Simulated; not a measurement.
## GeSe (model cell, started as NiAs type): a soft mode frozen in

Aim: this structure of GeSe (model cell, started as NiAs type) is to be tested for unstable modes, and one is followed downhill.

Calculated with an electronic-structure code; DFT PBEsol, scalar-relativistic, plane waves, PAW; PAW set soft_1.

The structure was built from a prototype and need not be the compound's stable phase.

### Step 1. The starting structure

Symmetry: P6_3/mmc, No. 194, hexagonal system. Conventional cell: a = 3.833 Å, b = 3.833 Å, c = 6.893 Å, α = 90.00°, β = 90.00°, γ = 120.00°. Nearest to Ge lie 6 Se at 2.80 Å. Se has 6 Ge at 2.80 Å nearest. Farther neighbours and most contacts between anions are not listed.

Structure file:

```cif
data_structure
_symmetry_space_group_name_H-M 'P6_3/mmc'
_symmetry_Int_Tables_number 194
_cell_length_a 3.8334
_cell_length_b 3.8334
_cell_length_c 6.8926
_cell_angle_alpha 90.000
_cell_angle_beta 90.000
_cell_angle_gamma 120.000
_cell_volume 87.72
loop_
_atom_site_label
_atom_site_type_symbol
_atom_site_symmetry_multiplicity
_atom_site_Wyckoff_symbol
_atom_site_fract_x
_atom_site_fract_y
_atom_site_fract_z
_atom_site_occupancy
Ge1 Ge 2 a 0.00000 0.00000 0.00000 1
Se1 Se 2 c 0.33333 0.66667 0.25000 1
```

### Step 2. Phonons on a q mesh

The cell comes from relaxations at this level that are not shown. Stability and thermal properties need the whole zone. Linear response on a 3×3×2 q mesh gives force constants as far as a supercell of that size would.

input.yaml

```yaml
crystal:
  lattice:
    - [3.8334264189, -2.801e-06, 0.0]
    - [-1.9167107837, 3.3198460628, 0.0]
    - [0.0, 0.0, 6.892626447]
  atoms:
    - { symbol: Ge, position: [0.0, 0.0, 0.0] }
    - { symbol: Ge, position: [0.0, 0.0, 0.5] }
    - { symbol: Se, position: [0.3333333333, 0.6666666667, 0.25] }
    - { symbol: Se, position: [0.6666666667, 0.3333333333, 0.75] }
kpoints:
  mp_grid: { grid: [12, 12, 8] }
hamiltonian:
  xc: pbesol
  pseudopotentials: { kind: paw, paw: { folder: soft_1 }, xc_functional: pbe }
scf:
  occupations: { method: methfessel_paxton, width: 0.2 }
output:
  eigenvalues: true
phonons:
  method: dfpt
  qmesh: [3, 3, 2]
  temperatures: { t_max: 1000, t_step: 50 }
  qpath:
    path:
      - [[0.0, 0.0, 0.0], [0.5, 0.0, 0.0], [0.33333333, 0.33333333, 0.0], [0.0, 0.0, 0.0], [0.0, 0.0, 0.5], [0.5, 0.0, 0.5], [0.33333333, 0.33333333, 0.5], [0.0, 0.0, 0.5]]
      - [[0.5, 0.0, 0.5], [0.5, 0.0, 0.0]]
      - [[0.33333333, 0.33333333, 0.5], [0.33333333, 0.33333333, 0.0]]
    npoints: 10
```

Launch:

```
$ dft run input.yaml --threads 4 --pin off --max-ram 10240MiB --backend cpu --events-out ev --progress --plain --runs-dir out
```

Numbers of over 12 decimals in the logs are rounded to 6 here.

The program printed:

```text
Warning: phonons: the dynamical matrix that this run interpolates holds no multipole term above the dipole-dipole one, and a site of this crystal is no centre of inversion, so its interpolated transverse optical and acoustic branches and sound speeds can stay off near Gamma, and the density of states and the thermodynamics with them. What a run solves at a wave vector of phonons.qpoints, Gamma apart, where the deck admits one, is free of this, and under fd what a larger phonons.supercell samples
Engine: dft, aarch64-unknown-linux-gnu
Pseudopotentials: kind: paw
Pseudopotential: Ge, paw, valence charge 14, recommended cutoff 420 eV (normal), soft_1/Ge.paw
Pseudopotential: Se, paw, valence charge 16, recommended cutoff 420 eV (normal), soft_1/Se.paw
Functional definition: PBEsol
  exchange = pbesol_x
  correlation = pbesol_c
Crystal: 4 atoms, lattice volume = 87.718 Å³
Basis set: ecut = 420 eV, 1703 PW (Γ), exchange–correlation on 54×54×96 points (8 copies of the dense FFT grid, shifted against one another)
Bands: 36, of which v1, the nominal top of the filled ones, is band 30 counted from 1 (29 counted from 0)
Symmetry: 24 space group operations
k-points: 95 of 1152
Non-local potential: Ge, projectors of the file, l = 0: 2, l = 1: 2, l = 2: 3, l = 3: 1
Non-local potential: Se, projectors of the file, l = 0: 2, l = 1: 2, l = 2: 3, l = 3: 1
PAW form: soft (Blöchl's): semilocal exchange-correlation on the pseudo side does not see the compensation charge
PAW frozen core: Ge, regenerated for the run's functional, and the local potential with it (the file was generated under x = pbe(κ = 0.804, μ = 0.219515), c = pbe(β = 0.066725))
PAW frozen core: Se, regenerated for the run's functional, and the local potential with it (the file was generated under x = pbe(κ = 0.804, μ = 0.219515), c = pbe(β = 0.066725))
PAW one-centre angular grid: Ge, 590 points (default); XC on 64 Gauss nodes
PAW one-centre angular grid: Se, 590 points (default); XC on 64 Gauss nodes
Initial density: superposition of atomic densities (chi_scale 0.1, normalization cell, long waves kept (reshape's long-wave potential 0.00 eV rms))
Initial wavefunctions: pseudopotential atomic-orbital guess
Functional: x = pbesol(κ = 0.804, μ = 0.123457), c = pbesol(β = 0.046)
SCF iter   1: F=—  HF=-19356.437572 eV  |F-HF|=—  |Δ(HF+E_count)|=         —  Δρ=2.97e-2  dr2=9.62e-1  ethr=3.10e-3  ⟨swp⟩=5.5  Hψ=11352  notcnv=0
preconditioner: auto → Kerker (q_TF=auto, 2.561 Å⁻¹)  [metal: Δε(μ)=0.065 eV  Ē_g=9.038 eV  σ=0.200 eV  W_gap=0.27  n_scr=22 (ndim 8)  ℏωp=17.7 eV  f_vac=0.000  D(μ)=0.91/eV (n_scr^D=2)]
SCF iter   2: F=—  HF=-19356.188519 eV  |F-HF|=—  |Δ(HF+E_count)|=   2.49e-1  S|Δr|=    0.00e0  Δρ=1.56e-2  dr2=2.34e-1  ethr=1.60e-3  ⟨swp⟩=3.0  Hψ=6469  notcnv=0  defer=95
SCF iter   3: F=—  HF=-19356.106425 eV  |F-HF|=—  |Δ(HF+E_count)|=   8.21e-2  S|Δr|=    0.00e0  Δρ=5.32e-3  dr2=2.68e-2  ethr=3.90e-4  ⟨swp⟩=3.0  Hψ=6639  notcnv=0  defer=95
SCF iter   4: F=—  HF=-19356.097761 eV  |F-HF|=—  |Δ(HF+E_count)|=   8.66e-3  S|Δr|=    0.00e0  Δρ=2.02e-3  dr2=5.02e-3  ethr=4.47e-5  ⟨swp⟩=2.0  Hψ=5292  notcnv=0  defer=95
SCF iter   5: F=—  HF=-19356.098079 eV  |F-HF|=—  |Δ(HF+E_count)|=   3.18e-4  S|Δr|=    0.00e0  Δρ=6.19e-4  dr2=5.75e-4  ethr=8.37e-6  ⟨swp⟩=2.5  Hψ=6016  notcnv=0  defer=95
SCF iter   6: F=—  HF=-19356.097953 eV  |F-HF|=—  |Δ(HF+E_count)|=   1.26e-4  S|Δr|=    0.00e0  Δρ=3.41e-4  dr2=1.41e-4  ethr=9.59e-7  ⟨swp⟩=2.0  Hψ=6178  notcnv=0  defer=95
SCF iter   7: F=—  HF=-19356.097989 eV  |F-HF|=—  |Δ(HF+E_count)|=   3.68e-5  S|Δr|=    0.00e0  Δρ=8.41e-5  dr2=9.17e-6  ethr=2.35e-7  ⟨swp⟩=2.0  Hψ=5227  notcnv=0  defer=95
SCF iter   8: F=—  HF=-19356.097991 eV  |F-HF|=—  |Δ(HF+E_count)|=   2.02e-6  S|Δr|=    0.00e0  Δρ=2.17e-5  dr2=4.71e-7  ethr=1.53e-8  ⟨swp⟩=2.6  Hψ=6128  notcnv=0  defer=95
SCF iter   9: F=—  HF=-19356.097993 eV  |F-HF|=—  |Δ(HF+E_count)|=   1.35e-6  S|Δr|=    0.00e0  Δρ=4.05e-6  dr2=2.09e-8  ethr=7.86e-10  ⟨swp⟩=2.0  Hψ=4229  notcnv=0  defer=95
SCF iter  10: F=—  HF=-19356.097993 eV  |F-HF|=—  |Δ(HF+E_count)|=   7.09e-9  S|Δr|=    0.00e0  Δρ=1.13e-6  dr2=1.73e-9  ethr=3.48e-11  ⟨swp⟩=2.0  Hψ=5264  notcnv=0  defer=95
SCF iter  11: F=—  HF=-19356.097993 eV  |F-HF|=—  |Δ(HF+E_count)|=  4.04e-10  S|Δr|=    0.00e0  Δρ=4.17e-7  dr2=2.35e-10  ethr=2.88e-12  ⟨swp⟩=2.0  Hψ=5232  notcnv=0  defer=95
SCF iter  12: F=—  HF=-19356.097993 eV  |F-HF|=—  |Δ(HF+E_count)|=  1.27e-10  S|Δr|=    0.00e0  Δρ=1.18e-7  dr2=1.86e-11  ethr=1.00e-12  ⟨swp⟩=2.0  Hψ=6078  notcnv=0  defer=95
SCF iter  13: F=-19356.097993 eV  HF=-19356.097993 eV  |F-HF|=3.64e-12  |Δ(HF+E_count)|=  1.09e-11  S|Δr|=    0.00e0  Δρ=2.89e-8  dr2=1.05e-12  ethr=1.00e-12  ⟨swp⟩=8.9  Hψ=15437  notcnv=0
SCF 1 converged in 13 iterations: F = -19356.097993 eV  dr2 = 1.05e-12
  greatest PAW one-centre occupation: 1.000 electrons in one spin orbital (limit 2), on the Se atom at site 3 (counted from 0), in its partial waves of l = 2
Initial density: read from a saved state, or passed on in memory by an earlier SCF of this step, an earlier step, the calling program or the single point that the run made first
iter 1 solved again at ethr=4.48e-8 eV; its pass at ethr=3.10e-3 eV (dr2=2.69e-5 eV) is discarded
SCF iter   1: F=—  HF=-19356.097992 eV  |F-HF|=—  |Δ(HF+E_count)|=         —  Δρ=1.71e-7  dr2=2.09e-11  ethr=4.48e-8  ⟨swp⟩=2.9  Hψ=21197  notcnv=0
eigensolver tolerance schedule: the retry pair's looser diagonalisation over-reported the residual by 1287386.01 of it (diagonalisation noise at an unbounded share of the residual, at the tolerance the schedule requests for it); recorded, not acted on — ethr = c·dr2/N_el stays at c = 1.0e-1
preconditioner: auto → LDOS  [metal: Δε(μ)=0.048 eV  Ē_g=18.595 eV  σ=0.200 eV  W_gap=0.20  n_scr=22 (ndim 8)  ℏωp=25.1 eV  f_vac=0.013  D(μ)=0.82/eV (n_scr^D=2)  β→1.0]
SCF iter   2: F=—  HF=-19356.097993 eV  |F-HF|=—  |Δ(HF+E_count)|=   3.42e-7  S|Δr|=    0.00e0  Δρ=2.42e-7  dr2=6.18e-11  ethr=1.00e-12  ⟨swp⟩=2.9  Hψ=7063  notcnv=0
SCF iter   3: F=-19356.097993 eV  HF=-19356.097993 eV  |F-HF|=3.64e-12  |Δ(HF+E_count)|=  5.46e-11  S|Δr|=    0.00e0  Δρ=1.03e-7  dr2=6.81e-12  ethr=1.00e-12  ⟨swp⟩=2.5  Hψ=10791  notcnv=0
SCF 2 converged in 3 iterations: F = -19356.097993 eV  dr2 = 6.81e-12
phonons: the bands overlap, so this run is a metal and interpolates without the dipole-dipole term. If the crystal is really an insulator or semiconductor, its LO-TO splitting is missing
NSCF: frozen V_eff on 95 k-points
NSCF: frozen V_eff on 580 k-points
DFPT response loops at q = (0, 0, 0) (fractional): preconditioner auto → Kerker (q_TF=auto, 2.561 Å⁻¹) (partly filled bands, converged f_vac=0.013); β = 1.00, the filter's whole step (`scf.mixing.beta` (0.50) is not read by the response loops under this deck's `scf.mixing.preconditioner`; to damp them name `kerker` or `kerker_dos`, under which they read `scf.mixing.beta`, and type it under 1.00, their step now; both keys bind the ground state too); Broyden in place of MSR1
NSCF: frozen V_eff on 1160 k-points
DFPT response loops at q = (0, 0, -0.5) (fractional): mixed as the last ones told, above
NSCF: frozen V_eff on 2304 k-points
DFPT response loops at q = (0, 0.333333, 0) (fractional): mixed as the last ones told, above
NSCF: frozen V_eff on 2304 k-points
DFPT response loops at q = (0, 0.333333, -0.5) (fractional): mixed as the last ones told, above
NSCF: frozen V_eff on 2304 k-points
DFPT response loops at q = (0.333333, 0.333333, 0) (fractional): mixed as the last ones told, above
NSCF: frozen V_eff on 2304 k-points
DFPT response loops at q = (0.333333, 0.333333, -0.5) (fractional): mixed as the last ones told, above
SCF converged after 13 iterations
Stability not checked: this state was not tested for a lower state beside it, because cold or Methfessel-Paxton smearing, or corrected tetrahedra, fill the levels in a way that the test cannot read (fill_not_monotonic; see scf.lower_state_search)
Free energy (F): -19356.097993 eV
Harris-Foulkes:  -19356.097993 eV  (|F-HF|=3.64e-12)
Internal energy: -19356.097249 eV  (E = F + TS)
E sigma→0 (E₀):  -19356.097807 eV
Entropy (-TS):   -0.000744 eV (-0.186 meV/atom)
Fermi energy:    9.555681 eV
--- Per-component energies (eV) ---
  E_band       = -1023.147185
  E_kinetic    = 403.473314
  E_local      = -9092.582959  (includes V_loc(G=0)·N_el)
  E_nonlocal   = -278.398696
  E_hartree    = 4595.778110
  E_xc         = -312.710090
  E_vxc        = -312.058882  (∫ρ·V_xc dr)
  E_paw        = -8102.412984  (= ΣΔE_a)
  E_vpaw       = -935.135379  (= ΣTr[D̂ρ^β])
  E_aug_tail   = -0.000753  (compensation charges beyond the density's cutoff)
  E_ewald      = -6573.095970
  E_core_change = 3.852779  (= ΣΔE_core)
  E_smearing   = -0.000744  (= −TS)
  E_closure    = 0.000000  (closes the sum)
  Σ components = -19356.097993   (vs F -19356.097993, Δ=0.00e0)
--- Band table (eV; the first three rows and the last of 95) ---
  k-point 0: bands = [... 26 lower, 7.3665, 7.7677, 7.7677, 9.5282, 10.6623, 11.7163, 11.7163, 12.1551, ... 2 higher]
  k-point 1: bands = [... 26 lower, 7.3829, 7.7544, 7.7544, 9.3424, 10.8587, 11.7034, 11.7034, 12.1078, ... 2 higher]
  k-point 2: bands = [... 26 lower, 7.4295, 7.7154, 7.7154, 8.9592, 11.2731, 11.6822, 11.6822, 11.9903, ... 2 higher]
  k-point 94: bands = [... 26 lower, 6.8287, 6.8287, 6.8703, 6.8703, 9.2115, 9.2115, 13.4614, 13.4614, ... 2 higher]
--- Phonons (Γ-DFPT): 4 representative perturbations + reference (Σ response iterations 12) ---
  ASR residual: 9.817e-6 → 0.000e0 eV/Å²; symmetrization residual: 7.116e-6 eV/Å²
  ASR residual per site (eV/Å²): 9.82e-6 9.82e-6 9.61e-6 9.61e-6
  Γ frequencies (cm⁻¹): -90.35 0.00 0.00 0.00 63.24 63.24 92.88 92.88 119.35 119.35 146.05 196.50
--- Phonons (arbitrary-q DFPT): 6 irreducible q on the 3×3×2 mesh ---
  q = [0.0000, 0.0000, 0.0000] (star 1, of the zone-centre solve; hermiticity 2.49e-6, symmetrization 5.04e-7): -90.35 -0.00 -0.00 0.00 63.24 63.24 92.88 92.88 119.35 119.35 146.05 196.50
  q = [0.0000, 0.0000, -0.5000] (star 1, 4 solved perturbations in 1176 linear systems a pass and spin channel, the states on 580 of 1152 k-point pairs; hermiticity 8.21e-7, symmetrization 5.15e-7): 56.94 56.94 56.94 56.94 99.67 99.67 107.16 107.16 107.16 107.16 185.11 185.11
  q = [0.0000, 0.3333, 0.0000] (star 6, 6 solved perturbations in 4758 linear systems a pass and spin channel, the states on 1152 of 1152 k-point pairs; hermiticity 6.77e-6, symmetrization 8.05e-6): -46.41 45.63 58.01 72.97 83.98 85.16 96.91 108.52 122.98 126.97 132.96 173.10
  q = [0.0000, 0.3333, -0.5000] (star 6, 6 solved perturbations in 4758 linear systems a pass and spin channel, the states on 1152 of 1152 k-point pairs; hermiticity 4.71e-6, symmetrization 3.54e-6): 65.47 65.47 68.17 68.17 79.86 79.86 109.35 109.35 129.89 129.89 147.10 147.10
  q = [0.3333, 0.3333, 0.0000] (star 2, 4 solved perturbations in 2239 linear systems a pass and spin channel, the states on 1152 of 1152 k-point pairs; hermiticity 5.06e-6, symmetrization 2.70e-6): 40.47 61.96 83.21 83.21 94.39 101.00 101.00 106.94 106.94 126.17 132.47 132.47
  q = [0.3333, 0.3333, -0.5000] (star 2, 4 solved perturbations in 2239 linear systems a pass and spin channel, the states on 1152 of 1152 k-point pairs; hermiticity 5.95e-6, symmetrization 3.62e-6): -6.54 -6.54 69.70 69.70 75.99 75.99 112.50 112.50 131.90 131.90 132.97 132.97
  sum rule: each row above includes the acoustic sum rule's correction from the zone centre's row sums; it moved no ω² by more than (0.19 cm⁻¹)²
  mesh force constants: q→R imaginary residual 0.00e0; ASR residual 9.817e-6 → 0.000e0 eV/Å²; symmetrization residual 2.220e-15 eV/Å²
  interpolated dispersion: 93 rows × 12 modes
  density of states and harmonic sums: on the 21×21×10 q-mesh, interpolated from the force constants of a 3×3×2 supercell (no non-analytic term)
  largest difference from the sums on the solved wave vectors: F 1.56e-1 eV, S 2.02e-4 and C_V 4.67e-5 eV/K
  zero-point energy: 0.070762 eV/cell   skipped modes (ω ≤ 0): 84, of them read as no rigid motion or as one in doubt: 81 (2.438e-1 modes/cell left out, lowest -90.35 cm⁻¹)   left out of the sums: 2.04e-2 of the cell's modes: C_V's classical limit lies that fraction below 3 k_B per atom; for a crystal, a wire or a layer, F and S can be off by more, and a phonons.interpolated_qmesh denser along its periods is the remedy for the sampling
```

It took 30 min on 4 threads of Arm Neoverse V1, shared host; peak memory 6.8 GiB.

Numbers from this step:

| Quantity | Value |
| --- | --- |
| volume per atom | 21.93 Å³ |
| gap on the k-mesh | 0 eV |
| sum-rule residual before enforcement | 9.82e-6 eV/Å² |
| lowest frequency on the path | -90.35 cm⁻¹ |
| point group | 6/mmm |
| highest frequency on the path or at a solved wavevector | 208 cm⁻¹ |
| highest optical mode at the zone centre (no LO-TO term) | 196.5 cm⁻¹ |
| lowest optical zone-centre mode | -90.35 cm⁻¹ |
| lowest mode on the q mesh (acoustic modes at Γ apart) | -90.35 cm⁻¹ |

Frequencies (cm⁻¹) solved at each irreducible wavevector; negative means imaginary. Frequencies by wavevector, by row:

```tsv
q in reciprocal lattice units	star	mode 1	mode 2	mode 3	mode 4	mode 10	mode 11	mode 12
0 0 0	1	-90.3	0	0	0	119.3	146.1	196.5
0 0 -0.5	1	56.9	56.9	56.9	56.9	107.2	185.1	185.1
0 0.3333 0	6	-46.4	45.6	58	73	127	133	173.1
0 0.3333 -0.5	6	65.5	65.5	68.2	68.2	129.9	147.1	147.1
0.3333 0.3333 0	2	40.5	62	83.2	83.2	126.2	132.5	132.5
0.3333 0.3333 -0.5	2	-6.5	-6.5	69.7	69.7	131.9	133	133
```

Interpolated from a 3×3×2 q mesh. The phonon branches at the labelled points (cm⁻¹):

```tsv
point	branch 1	branch 2	branch 3	branch 4	branch 9	branch 10	branch 11	branch 12
Γ	-90	0	0	0	119	119	146	196
halfway	-45	41	55	78	119	121	141	170
M	-64	44	46	62	125	144	149	174
halfway	-16	55	68	78	126	130	142	158
K	40	62	83	83	107	126	132	132
halfway	-26	45	67	78	105	118	153	155
Γ	-90	0	0	0	119	119	146	196
halfway	35	35	55	63	116	116	126	208
A	57	57	57	57	107	107	185	185
halfway	57	57	64	64	129	129	151	151
L	58	58	65	65	122	122	144	144
halfway	55	55	64	64	122	122	140	140
H	-6	-6	70	70	132	132	133	133
halfway	45	45	74	74	130	130	145	145
A	57	57	57	57	107	107	185	185
jump to L	58	58	65	65	122	122	144	144
halfway	33	51	52	80	122	124	142	171
M	-64	44	46	62	125	144	149	174
jump to H	-6	-6	70	70	132	132	133	133
halfway	54	64	64	76	117	125	139	139
K	40	62	83	83	107	126	132	132
```

Symmetry leaves 6 wavevectors to solve. The lowest mode among them, the acoustic zeros apart, lies at Γ and is imaginary, 90.3i cm⁻¹, so the energy falls along it.

### Step 3. The mode frozen in, largest atomic shift 0 Å

The mode followed lies at Γ with frequency 90.3i cm⁻¹, the softest among the wavevectors solved. At small amplitude the distorted cell has space group no. 186 by a symmetry search on the positions. The undistorted cell that holds it gives the zero of energy on the same k mesh.

input.yaml, the sections that differ from step 2:

```yaml
output:
  forces: true
  stress: true
  eigenvalues: true
# crystal, kpoints, hamiltonian, scf: as in step 2
# phonons: removed
```

The program printed:

```text
[...]
Crystal: 4 atoms, lattice volume = 87.718 Å³
Basis set: ecut = 420 eV, 1703 PW (Γ), exchange–correlation on 54×54×96 points (8 copies of the dense FFT grid, shifted against one another)
Bands: 36, of which v1, the nominal top of the filled ones, is band 30 counted from 1 (29 counted from 0)
Symmetry: 24 space group operations
[...]
k-points: 95 of 1152
[...]
k-point 0: bands = [... 26 lower, 7.3665, 7.7677, 7.7677, 9.5282, 10.6623, 11.7163, 11.7163, 12.1551, ... 2 higher]
  k-point 1: bands = [... 26 lower, 7.3829, 7.7544, 7.7544, 9.3424, 10.8587, 11.7034, 11.7034, 12.1078, ... 2 higher]
  k-point 2: bands = [... 26 lower, 7.4295, 7.7154, 7.7154, 8.9592, 11.2731, 11.6822, 11.6822, 11.9903, ... 2 higher]
  k-point 94: bands = [... 26 lower, 6.8287, 6.8287, 6.8703, 6.8703, 9.2115, 9.2115, 13.4614, 13.4614, ... 2 higher]
[key lines of the parts left out:]
SCF converged after 9 iterations
Free energy (F): -19356.097993 eV
Fermi energy:    9.555679 eV
P = ⅓ Tr σ = 0.0021 GPa (0.021 kbar)
```

Wall time 4.8 s (4 threads); peak memory 0.5 GiB.

Numbers from this step:

```
pressure                         : 0.002108 GPa
energy from the undistorted cell : 0 meV/atom
```

The run ends at a pressure of 0.00 GPa.

### Step 4. The mode frozen in, largest atomic shift 0.14 Å

The atoms are moved along the unstable eigenvector, the largest shift by 0.14 Å, with the cell fixed.

input.yaml, the sections that differ from step 3:

```yaml
crystal:
  lattice:
    - [3.8334264189, -2.801e-06, 0.0]
    - [-1.9167107837, 3.3198460628, 0.0]
    - [0.0, 0.0, 6.892626447]
  atoms:
    - { symbol: Ge, position: [0.0, 0.0, 0.0203115606] }
    - { symbol: Ge, position: [0.0, 0.0, 0.5203115606] }
    - { symbol: Se, position: [0.3333333333, 0.6666666667, 0.2313193622] }
    - { symbol: Se, position: [0.6666666667, 0.3333333333, 0.7313193622] }
# kpoints, hamiltonian, scf, output: as in step 3
```

The program printed:

```text
[...]
Crystal: 4 atoms, lattice volume = 87.718 Å³
Basis set: ecut = 420 eV, 1703 PW (Γ), exchange–correlation on 54×54×96 points (8 copies of the dense FFT grid, shifted against one another)
Bands: 36, of which v1, the nominal top of the filled ones, is band 30 counted from 1 (29 counted from 0)
Symmetry: 12 space group operations
[...]
k-points: 95 of 1152 (time reversal used)
[...]
k-point 0: bands = [... 26 lower, 7.2104, 7.5581, 7.5581, 9.2738, 10.8783, 11.7880, 11.7880, 12.1307, ... 2 higher]
  k-point 1: bands = [... 26 lower, 7.2249, 7.5468, 7.5468, 9.1497, 11.0084, 11.7730, 11.7730, 12.0896, ... 2 higher]
  k-point 2: bands = [... 26 lower, 7.2658, 7.5134, 7.5134, 8.8537, 11.3205, 11.7451, 11.7451, 11.9873, ... 2 higher]
  k-point 94: bands = [... 26 lower, 6.6690, 6.6690, 6.9742, 6.9742, 9.5830, 9.5830, 13.4949, 13.4949, ... 2 higher]
[key lines of the parts left out:]
SCF converged after 9 iterations
Free energy (F): -19356.135826 eV
Fermi energy:    9.703825 eV
P = ⅓ Tr σ = 2.0042 GPa (20.042 kbar)
```

Run time: 7.7 s. Hardware: 4 threads; peak memory 0.48 GiB; 30 s of CPU time.

Numbers from this step:

```yaml
pressure: 2.004 GPa
energy_from_the_undistorted_cell: -9.59 meV/atom
```

The energy, extrapolated to zero smearing, is -9.59 meV/atom against the undistorted cell.

The run ends at a pressure of 2.00 GPa, with forces up to 0.0072 eV/Å.

### Step 5. Energy along the mode, all amplitudes (two of the runs are shown above)

An imaginary frequency means negative curvature, so the energy should fall and then rise again as anharmonic terms take over.

This step gave:

```
depth at the lowest point sampled  : 9.59 meV/atom
largest atomic shift at that point : 0.14 Å
```

The energy from the parent by largest atomic shift:

```tsv
largest atomic shift (Å)	energy from the parent (meV/atom)
0.0000	0
0.0400	-1.59
0.0800	-5.43
0.1400	-9.59
0.2200	9.6
```

Displacement at unit largest shift by atom:

```tsv
atom	x (Å)	y (Å)	z (Å)	size
Ge1	0.00	0.00	1.00	1.00
Ge2	0.00	0.00	1.00	1.00
Se3	0.00	0.00	-0.92	0.92
Se4	0.00	0.00	-0.92	0.92
```

The lowest of the steps tried is at 0.14 Å, 9.59 meV/atom below the parent; the bottom of the well need not coincide with a step.

[end of part 1 of 2]

[Logs are printed without paths, hosts, clocks, repeated set-up lines and the standing remarks that a program may print on its own settings, such as how far it seeks lower states.]

[Hosts, paths, dates, database ids (printed as entryN), source tags and the programs' standing remarks are cut or masked in the printed files.]
